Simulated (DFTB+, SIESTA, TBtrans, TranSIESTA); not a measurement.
# Green-function transport: 1,3-benzenedithiolate between two C chains, part 4 of 5

Aim: how much does the transmission of 1,3-benzenedithiolate between two C chains hang on the level of theory, and what does each level cost? The current runs along the third cell vector; the first and last atoms are layers of the leads.

SIESTA 5.4.2, TranSIESTA 5.4.2, TBtrans 5.4.2, DFTB+ 25.1 with libNEGF and DFTB+ 25.1; PBE, numerical atomic orbitals (DZP), PseudoDojo norm-conserving files converted to PSML; other levels are named step by step (the session's first sound run).

So far, conductance (G₀): step 4 (T(E) at 0 V, case PBE, DZP) 0.00690; step 6 (case basis SZP) 0.0117. Also open channels of the lead: step 4 2.00; step 6 2.00.

### Step 8. T(E) at 0 V, case DFTB, mio

Level of this step: DFTB with the mio-1-1 Slater-Koster set, self-consistent charges, non-equilibrium Green functions with a Poisson solver (DFTB+).

Changed here: DFTB, mio. A cheaper Hamiltonian on the same geometry shows what the approximation costs. The hoppings are cut so that a layer touches its neighbours alone. The energy range is centred on the contact run's Fermi level.

The input, dftb_in.hsd:

```
Geometry = GenFormat {
  <<< "geo.gen"
}
Transport {
  Device {
    AtomRange = 1 28
    FirstLayerAtoms = 1 7 23
  }
  Contact {
    Id = "source"
    AtomRange = 29 40
    Potential [eV] = 0
    Temperature [K] = 300
  }
  Contact {
    Id = "drain"
    AtomRange = 41 52
    Potential [eV] = 0
    Temperature [K] = 300
  }
  Task = UploadContacts {}
}
Hamiltonian = DFTB {
  SCC = Yes
  SccTolerance = 1e-05
  MaxSccIterations = 250
  Mixer = Broyden {
    MixingParameter = 0.05
  }
  SlaterKosterFiles = Type2FileNames {
    Prefix = "skf/"
    Separator = "-"
    Suffix = ".skf"
  }
  MaxAngularMomentum {
    C = "p"
    S = "d"
    H = "s"
  }
  TruncateSKRange = {
    SKMaxDistance [Angstrom] = 5.76
    HardCutoff = Yes
  }
  Filling = Fermi {
    Temperature [K] = 300
  }
  Electrostatics = Poisson {
    PoissonBox [Angstrom] = 19.32 15.03 26.03
    MinimalGrid [Angstrom] = 0.5 0.5 0.5
    PoissonAccuracy = 1e-6
    SavePotential = Yes
  }
  Solver = GreensFunction {
    Delta = 1e-05
    ContourPoints = 20 20
    LowestEnergy [eV] = -40.0
    RealAxisStep [eV] = 0.02
    EnclosedPoles = 3
  }
}
Analysis {
  TunnelingAndDos {
    EnergyRange [eV] = -6.9659 -2.9659
    EnergyStep [eV] = 0.025
    Delta = 1e-05
    Region {
      Atoms = 7:22
      Label = "channel"
    }
  }
}
ParserOptions {
  ParserVersion = 14
}
```

The input, geo.gen:

```
52 C
  C S H
   1 1     8.572281     4.500000     0.640000
   2 1     8.572281     4.500000     1.920000
   3 1     8.572281     4.500000     3.200000
   4 1     8.572281     4.500000     4.480000
   5 1     8.572281     4.500000     5.760000
   6 1     8.572281     4.500000     7.040000
   7 1     8.572281     4.500000     8.320000
   8 1     8.572281     4.500000     9.600000
   9 2     9.837731     5.517463    10.252613
  10 3    12.665041     5.517060    10.872468
  11 1    10.712440     5.504317    11.802863
  12 1    12.109577     5.510895    11.807769
  13 3     8.928865     5.525812    13.015932
  14 1    10.015659     5.508406    13.015936
  15 1    12.807427     5.513282    13.015949
  16 3    13.894562     5.520674    13.015954
  17 1    12.109567     5.510908    14.224122
  18 1    10.712430     5.504330    14.229016
  19 3    12.665022     5.517083    15.159428
  20 2     9.837706     5.517490    15.779257
  21 1     8.572281     4.500000    16.431878
  22 1     8.572281     4.500000    17.711878
  23 1     8.572281     4.500000    18.991878
  24 1     8.572281     4.500000    20.271878
  25 1     8.572281     4.500000    21.551878
  26 1     8.572281     4.500000    22.831878
  27 1     8.572281     4.500000    24.111878
  28 1     8.572281     4.500000    25.391878
  29 1     8.572281     4.500000    -7.040000
  30 1     8.572281     4.500000    -5.760000
  31 1     8.572281     4.500000    -4.480000
  32 1     8.572281     4.500000    -3.200000
  33 1     8.572281     4.500000    -1.920000
  34 1     8.572281     4.500000    -0.640000
  35 1     8.572281     4.500000   -14.720000
  36 1     8.572281     4.500000   -13.440000
  37 1     8.572281     4.500000   -12.160000
  38 1     8.572281     4.500000   -10.880000
  39 1     8.572281     4.500000    -9.600000
  40 1     8.572281     4.500000    -8.320000
  41 1     8.572281     4.500000    26.671878
  42 1     8.572281     4.500000    27.951878
  43 1     8.572281     4.500000    29.231878
  44 1     8.572281     4.500000    30.511878
  45 1     8.572281     4.500000    31.791878
  46 1     8.572281     4.500000    33.071878
  47 1     8.572281     4.500000    34.351878
  48 1     8.572281     4.500000    35.631878
  49 1     8.572281     4.500000    36.911878
  50 1     8.572281     4.500000    38.191878
  51 1     8.572281     4.500000    39.471878
  52 1     8.572281     4.500000    40.751878
```

Run with:

```console
OMP_NUM_THREADS=1 dftb+ > mio11.v0.out
```

Output:

```text
|  DFTB+ development version (commit: a23bfb2)
[...]
WARNING!
-> Missing Fermi level - required to be set in solver block or read from a contact shift file
[...]
WARNING!
-> Missing Fermi level - required to be set in solver block or read from a contact shift file
[...]
WARNING!
-> Artificially truncating the SK table, this is normally a bad idea!
[...]
(negf_init) CONTACT INFO #1 "source"
[...]
Potential (with built-in):          0.0000000000 H            0.0000 eV
[...]
iSCC Total electronic   Diff electronic      SCC error
   14   -0.45958940E+02    0.10324578E-02    0.20942947E-03
[...]
Number of cycles executed =  4/ 60
[...]
iSCC Total electronic   Diff electronic      SCC error
   15   -0.45959028E+02   -0.47113711E-04    0.19048278E-04
[...]
Number of cycles executed =  2/ 60
[...]
iSCC Total electronic   Diff electronic      SCC error
[...]
16   -0.45959039E+02   -0.87233562E-04    0.67357489E-05
[...]
Total Energy:                      -43.6498302876 H        -1187.7723 eV
[...]
CALCULATION OF COHERENT TRANSMISSION: 161 points  parallelized on 1 processes
  contacts:   1  2 current:    0.00000E+00 A
```

One spin. Transmission against energy, zero at the Fermi level:

```tsv
energy (eV)	transmission
-2.000	0.362
-1.800	0.329
-1.600	0.280
-1.400	0.237
-1.200	0.195
-1.000	0.140
-0.800	0.0799
-0.600	0.0362
-0.400	0.0145
-0.200	0.00567
0.000	0.00235
0.200	0.00111
0.400	6.3e-4
0.600	4.8e-4
0.800	5.0e-4
1.000	7.0e-4
1.200	0.00125
1.400	0.00263
1.600	0.00653
1.800	0.0196
2.000	0.0727
```

The conductance is 0.00240 G0, 0.35 times that of the case PBE, DZP. The thermopower is positive, since T(E) falls through the Fermi level.

### Step 9. The junction as a periodic cell, case GFN1-xTB

This step: GFN1-xTB Hamiltonian of the periodic cell between leads' self-energies (DFTB+ 25.1).

Changed here: GFN1-xTB. A cheaper Hamiltonian on the same geometry shows what the approximation costs. The periodic cell gives self-consistent charges, from which the Hamiltonian is then written out; one principal layer of the lead was run in the same way.

The input, dftb_in.hsd:

```
Geometry = GenFormat {
  <<< "geo.gen"
}
Hamiltonian = xTB {
  Method = "GFN1-xTB"
  SccTolerance = 1e-06
  MaxSccIterations = 300
  Mixer = Broyden {
    MixingParameter = 0.1
  }
  Filling = Fermi {
    Temperature [K] = 300
  }
  KPointsAndWeights = SupercellFolding {
    1 0 0
    0 1 0
    0 0 2
    0.0 0.0 0.0
  }
}
Options {
  WriteChargesAsText = Yes
}
Analysis {
  MullikenAnalysis = Yes
  PrintForces = Yes
}
ParserOptions {
  ParserVersion = 14
}
```

The input, geo.gen:

```
28 S
  C S H
   1 1     8.572281     4.500000     0.640000
   2 1     8.572281     4.500000     1.920000
   3 1     8.572281     4.500000     3.200000
   4 1     8.572281     4.500000     4.480000
   5 1     8.572281     4.500000     5.760000
   6 1     8.572281     4.500000     7.040000
   7 1     8.572281     4.500000     8.320000
   8 1     8.572281     4.500000     9.600000
   9 2     9.837731     5.517463    10.252613
  10 3    12.665041     5.517060    10.872468
  11 1    10.712440     5.504317    11.802863
  12 1    12.109577     5.510895    11.807769
  13 3     8.928865     5.525812    13.015932
  14 1    10.015659     5.508406    13.015936
  15 1    12.807427     5.513282    13.015949
  16 3    13.894562     5.520674    13.015954
  17 1    12.109567     5.510908    14.224122
  18 1    10.712430     5.504330    14.229016
  19 3    12.665022     5.517083    15.159428
  20 2     9.837706     5.517490    15.779257
  21 1     8.572281     4.500000    16.431878
  22 1     8.572281     4.500000    17.711878
  23 1     8.572281     4.500000    18.991878
  24 1     8.572281     4.500000    20.271878
  25 1     8.572281     4.500000    21.551878
  26 1     8.572281     4.500000    22.831878
  27 1     8.572281     4.500000    24.111878
  28 1     8.572281     4.500000    25.391878
  0.0 0.0 0.0
  17.144562 0.000000 0.000000
  0.000000 9.000000 0.000000
  0.000000 0.000000 26.031878
```

Run with:

```console
OMP_NUM_THREADS=1 dftb+ > dftb.out
```

Output:

```text
|  DFTB+ development version (commit: a23bfb2)
[...]
WARNING!
-> Dipole printed for extended system : value printed is not well defined
[...]
Mode:                        Static calculation
Self consistent charges:     Yes
SCC-tolerance:                 0.100000E-05
Max. scc iterations:                    300
[...]
Electronic solver:           Relatively robust
Mixer:                       Broyden mixer
[...]
-> parametrization:          GFN1-xTB
-> repulsion:                Yes
-> dispersion:               Yes
-> halogen bonding:          Yes
-> electrostatics:           Yes
   -> isotropic:             Yes
   -> anisotropic:           No
   -> third-order:           Yes
[...]
Included shells:             C:  s, p
                             S:  s, p, d
                             H:  s, s2
[...]
***  Geometry step: 0
 iSCC Total electronic   Diff electronic      SCC error
    1   -0.56680380E+02    0.00000000E+00    0.10038347E+01
    2   -0.56701756E+02   -0.56680380E+02    0.89871295E+00
    3   -0.56649819E+02   -0.21376245E-01    0.39886179E+00
    4   -0.56691808E+02    0.51937751E-01    0.22010374E+00
    5   -0.56710985E+02   -0.41989879E-01    0.31727201E-01
    6   -0.56711592E+02   -0.19176994E-01    0.11290670E-01
    7   -0.56711637E+02   -0.60673179E-03    0.38107999E-02
    8   -0.56711649E+02   -0.44621192E-04    0.14255446E-02
    9   -0.56711650E+02   -0.12626349E-04    0.74589827E-03
   10   -0.56711650E+02   -0.61871371E-06    0.35325011E-03
   11   -0.56711650E+02   -0.11661475E-06    0.12177760E-03
   12   -0.56711650E+02   -0.41984208E-07    0.98644930E-04
   13   -0.56711650E+02   -0.19472424E-09    0.39960910E-04
   14   -0.56711650E+02   -0.16108643E-08    0.32411155E-04
   15   -0.56711650E+02   -0.23367477E-08    0.35127927E-04
   16   -0.56711650E+02   -0.10516388E-08    0.30445523E-05
   17   -0.56711650E+02    0.10066827E-08    0.21961750E-05
[...]
18   -0.56711650E+02   -0.11790036E-09    0.37079256E-06
Total Energy:                      -55.4591583744 H        -1509.1205 eV
Extrapolated to 0K:                -55.4591730470 H        -1509.1209 eV
Total Mermin free energy:          -55.4591877195 H        -1509.1213 eV
```

Numbers from this step:

- Fermi energy: -10.00 eV

### Step 10. T(E) at 0 V, case GFN1-xTB

The input, run.py:

```python
import json, re
import numpy as np
from numpy.linalg import inv, eigh, eigvalsh

Ha = 27.211386
n_lead, slices = 6, [0, 6, 22]      # atoms of a principal layer; first atom of each slice of the device
order = list(range(28))      # atoms of the device by height
energies = np.arange(-2.0125, 2.0125 + 1e-9, 0.025)
eta, temperature, mesh, align = 0.0001, 300, (1, 1), True


def read(path):
    """Blocks (atom, neighbour, cell, matrix) of hamreal1.dat or overreal.dat."""
    words = re.sub(r'#.*', '', open(path).read()).split()
    n = int(words[0])
    norb = [int(w) for w in words[3:1 + 3 * n:3]]
    blocks, i = [], 1 + 3 * n
    while i < len(words):
        a, b, cell = int(words[i]) - 1, int(words[i + 2]) - 1, [int(w) for w in words[i + 3:i + 6]]
        m = np.array(words[i + 6:i + 6 + norb[a] * norb[b]], float).reshape(norb[a], norb[b])
        blocks.append((a, b, cell, m))
        i += 6 + m.size
    return np.r_[0, np.cumsum(norb)], blocks


def matrix(data, k, R):
    """The block between cell 0 and cell R along the current, at wave vector k across it."""
    at, blocks = data
    M = np.zeros((at[-1], at[-1]), complex)
    for a, b, c, m in blocks:
        phase = np.exp(2j * np.pi * (k[0] * c[0] + k[1] * c[1]))
        if c[2] == R:
            M[at[a]:at[a + 1], at[b]:at[b + 1]] += m * phase
        if c[2] == -R and a != b:      # a pair of unlike atoms is listed once
            M[at[b]:at[b + 1], at[a]:at[a + 1]] += m.T * phase.conjugate()
    return M


def fermi_level(folder):
    return float(re.search(r'Fermi level:.*H +(\S+) eV', open(folder + '/detailed.out').read())[1])


def surface(a0, a1):
    es, e, a, b = a0.copy(), a0.copy(), a1[0].copy(), a1[1].copy()
    for _ in range(200):
        g = inv(e)
        ag, bg = a @ g, b @ g
        es, e = es - ag @ b, e - ag @ b - bg @ a
        a, b = -ag @ a, -bg @ b
        if abs(a).max() < 1e-11:
            break
    return inv(es)


files = {f: [read(f'{f}/{x}') for x in ('hamreal1.dat', 'overreal.dat')] for f in ('lead', 'device')}
fermi = fermi_level('device')
at = files['device'][0][0]
cut = [np.concatenate([np.arange(at[a], at[a + 1]) for a in order[i:j]]) for i, j in zip(slices, slices[1:] + [len(order)])]
points = [(i, j) for i in range(mesh[0]) for j in range(mesh[1]) if (i, j) <= (-i % mesh[0], -j % mesh[1])]
weights = [(1 if (i, j) == (-i % mesh[0], -j % mesh[1]) else 2) / (mesh[0] * mesh[1]) for i, j in points]
T, N, top, tail, dropped = np.zeros(len(energies)), np.zeros(len(energies)), np.zeros((3, len(energies))), 0.0, 0.0
for (i, j), w in zip(points, weights):
    k = (i / mesh[0], j / mesh[1])
    H, S = Ha * matrix(files['device'][0], k, 0), matrix(files['device'][1], k, 0)
    (H0, H1, H2), (S0, S1) = [Ha * matrix(files['lead'][0], k, R) for R in range(3)], [matrix(files['lead'][1], k, R) for R in range(2)]
    n = len(H0)
    shift = np.mean(np.diag(H)[:n] - np.diag(H0)).real if align else fermi - fermi_level('lead')
    H0, H1, zero = H0 + shift * S0, H1 + shift * S1, fermi_level('lead') + shift
    tail = max(tail, abs(H2).max())
    dropped = max([dropped] + [abs(H[np.ix_(a, b)]).max() for a, b in zip(cut, cut[2:])])
    for m, e in enumerate(energies):
        z = zero + e + 1j * eta
        a0, up, down = z * S0 - H0, z * S1 - H1, z * S1.conj().T - H1.conj().T
        sl, sr = down @ surface(a0, (down, up)) @ up, up @ surface(a0, (up, down)) @ down
        gl, gr = 1j * (sl - sl.conj().T), 1j * (sr - sr.conj().T)
        A = (zero + e) * S - H
        g = g1 = inv(A[np.ix_(cut[0], cut[0])] - sl)
        for a, b in zip(cut, cut[1:]):
            v = A[np.ix_(a, b)]
            g = inv(A[np.ix_(b, b)] - v.conj().T @ g @ v - (sr if b is cut[-1] else 0))
            g1 = -g1 @ v @ g
        x, u = eigh(gl)
        root = u * np.sqrt(x.clip(0))
        t = eigvalsh(root.conj().T @ g1 @ gr @ g1.conj().T @ root)[::-1].clip(0)
        bulk = inv(a0 - sl - sr)
        T[m] += w * t.sum()
        N[m] += w * np.trace(gl @ bulk @ gr @ bulk.conj().T).real
        top[:, m] += w * t[:3]

print(f'orbitals: device {at[-1]}, principal layer {n}; slices {len(cut)}; k points {len(points)}')
print(f'Fermi level of the device cell {fermi:.4f} eV; shift of the lead {shift:.4f} eV; zero of energy (Fermi level of the lead) {zero:.4f} eV')
print(f'largest element left out: past the next layer of the lead {tail:.1e} eV, between slices {dropped:.1e} eV')
print('  E-E_F (eV)   T (one spin)   channels   three largest eigenchannels')
for row in zip(energies, T, N, *top):
    print('%10.3f  %12.4e  %9.4f  %10.3e %10.3e %10.3e' % row)
kT = 8.617333e-5 * temperature
fine = np.linspace(energies[0], energies[-1], 6001)
y = np.exp(np.interp(fine, energies, np.log(T + 1e-30)))
f = 1 / (1 + np.exp(np.clip(fine / kT, -200, 200)))
G = np.trapezoid(y * f * (1 - f) / kT, fine)
seebeck = -np.trapezoid(y * f * (1 - f) / kT * fine, fine) / (G * temperature) * 1e6
print(f'conductance at {temperature} K: {G:.5g} G0 a cell; thermopower {seebeck:.4g} uV/K')
json.dump(dict(E=energies.tolist(), T=T.tolist(), N=N.tolist(), top=top.tolist(), G=G, seebeck=seebeck, tail=tail, dropped=dropped,
               shift=shift, orbitals=int(at[-1]), lead=n), open('result.json', 'w'))
```

device/dftb_in.hsd, as its differences from dftb_in.hsd of step 9:

```diff
@@ -19,9 +19,7 @@
   }
+  ReadInitialCharges = Yes
 }
 Options {
-  WriteChargesAsText = Yes
-}
-Analysis {
-  MullikenAnalysis = Yes
-  PrintForces = Yes
+  ReadChargesAsText = Yes
+  WriteRealHS = Yes
 }
```

Run with:

```console
(cd lead && OMP_NUM_THREADS=1 dftb+ > dump.out)
(cd device && OMP_NUM_THREADS=1 dftb+ > dump.out)
OMP_NUM_THREADS=1 python run.py
```

Output:

```text
orbitals: device 114, principal layer 24; slices 3; k points 1
Fermi level of the device cell -10.0002 eV; shift of the lead 0.1586 eV; zero of energy (Fermi level of the lead) -9.9957 eV
largest element left out: past the next layer of the lead 5.6e-10 eV, between slices 0.0e+00 eV
  E-E_F (eV)   T (one spin)   channels   three largest eigenchannels
    -2.013    2.7124e-01     1.9995   1.713e-01  9.992e-02  4.409e-17
    -1.988    2.6421e-01     1.9995   1.621e-01  1.021e-01  9.479e-18
    -1.963    2.5746e-01     1.9995   1.539e-01  1.036e-01  8.452e-18
    -1.938    2.5102e-01     1.9995   1.469e-01  1.041e-01  1.463e-22
    -1.913    2.4488e-01     1.9995   1.416e-01  1.033e-01  4.647e-17
[... further lines left out ...]
     1.912    1.0665e-01     1.9997   1.066e-01  5.944e-05  3.271e-24
     1.937    1.2451e-01     1.9997   1.244e-01  6.820e-05  3.209e-24
     1.962    1.4502e-01     1.9997   1.449e-01  7.781e-05  2.133e-24
     1.987    1.6801e-01     1.9997   1.679e-01  8.836e-05  7.854e-18
     2.012    1.9284e-01     1.9997   1.927e-01  1.000e-04  1.416e-24
conductance at 300 K: 0.0032169 G0 a cell; thermopower 39.44 uV/K
```

One spin. The transmission by energy, zero at the Fermi level:

energy (eV), transmission and a bar:
```
   -1.988      0.264 ##############################
   -1.812      0.223 #########################
   -1.613      0.193 ######################
   -1.413      0.172 ####################
   -1.212      0.149 #################
   -1.012      0.116 #############
   -0.812      0.078 #########
   -0.613      0.044 #####
   -0.412      0.021 ##
   -0.212      0.009 #
   -0.013      0.003 
    0.212      0.001 
    0.412      0.000 
    0.613      0.001 
    0.812      0.001 
    0.988      0.002 
    1.212      0.004 
    1.413      0.009 #
    1.613      0.020 ##
    1.788      0.050 ######
    1.988      0.168 ###################
```

The conductance is 0.00322 G0, 0.47 times that of the case PBE, DZP. The largest eigenchannels at the Fermi level pass 0.0031 and 3.8e-5. The thermopower is positive, since T(E) falls through the Fermi level.

### Step 11. The junction as a periodic cell, case GFN2-xTB

This step: GFN2-xTB Hamiltonian of the periodic cell between leads' self-energies (DFTB+ 25.1).

Changed here: GFN2-xTB. A cheaper Hamiltonian on the same geometry shows what the approximation costs.

dftb_in.hsd, as its differences from that of step 9:

```diff
@@ -4,3 +4,3 @@
 Hamiltonian = xTB {
-  Method = "GFN1-xTB"
+  Method = "GFN2-xTB"
   SccTolerance = 1e-06
```

geo.gen is that of step 9.

Run with:

```console
OMP_NUM_THREADS=1 dftb+ > dftb.out
```

Output:

```text
|  DFTB+ development version (commit: a23bfb2)
[...]
WARNING!
-> Dipole printed for extended system : value printed is not well defined
[...]
Mode:                        Static calculation
Self consistent charges:     Yes
SCC-tolerance:                 0.100000E-05
Max. scc iterations:                    300
[...]
Electronic solver:           Relatively robust
Mixer:                       Broyden mixer
[...]
-> parametrization:          GFN2-xTB
-> repulsion:                Yes
-> dispersion:               Yes
[...]
5   -0.56315311E+02   -0.11721083E-01    0.85378025E-01
[... further lines left out ...]
   20   -0.56316692E+02   -0.25457850E-06    0.85626465E-05
   21   -0.56316692E+02    0.97426749E-07    0.19309140E-05
   22   -0.56316692E+02    0.12105507E-06    0.20448700E-05
   23   -0.56316692E+02    0.37263362E-07    0.12835866E-05
[...]
24   -0.56316692E+02    0.38090420E-08    0.61708685E-06
Total Energy:                      -55.0287021490 H        -1497.4072 eV
Extrapolated to 0K:                -55.0287424751 H        -1497.4083 eV
Total Mermin free energy:          -55.0287828012 H        -1497.4094 eV
```

This step gave:

```yaml
fermi_energy: -9.402 eV
```

(Part 4 of 5 ends here.)

[Logs are printed without paths, hosts, clocks, repeated set-up lines and the standing remarks that a program may print on its own settings, such as how far it seeks lower states.]

[Hosts, paths, dates, database ids (printed as entryN), source tags and the programs' standing remarks are cut or masked in the printed files.]

[The hand estimate by Mott's formula is printed only where it lies within 25 % of the full integral.]
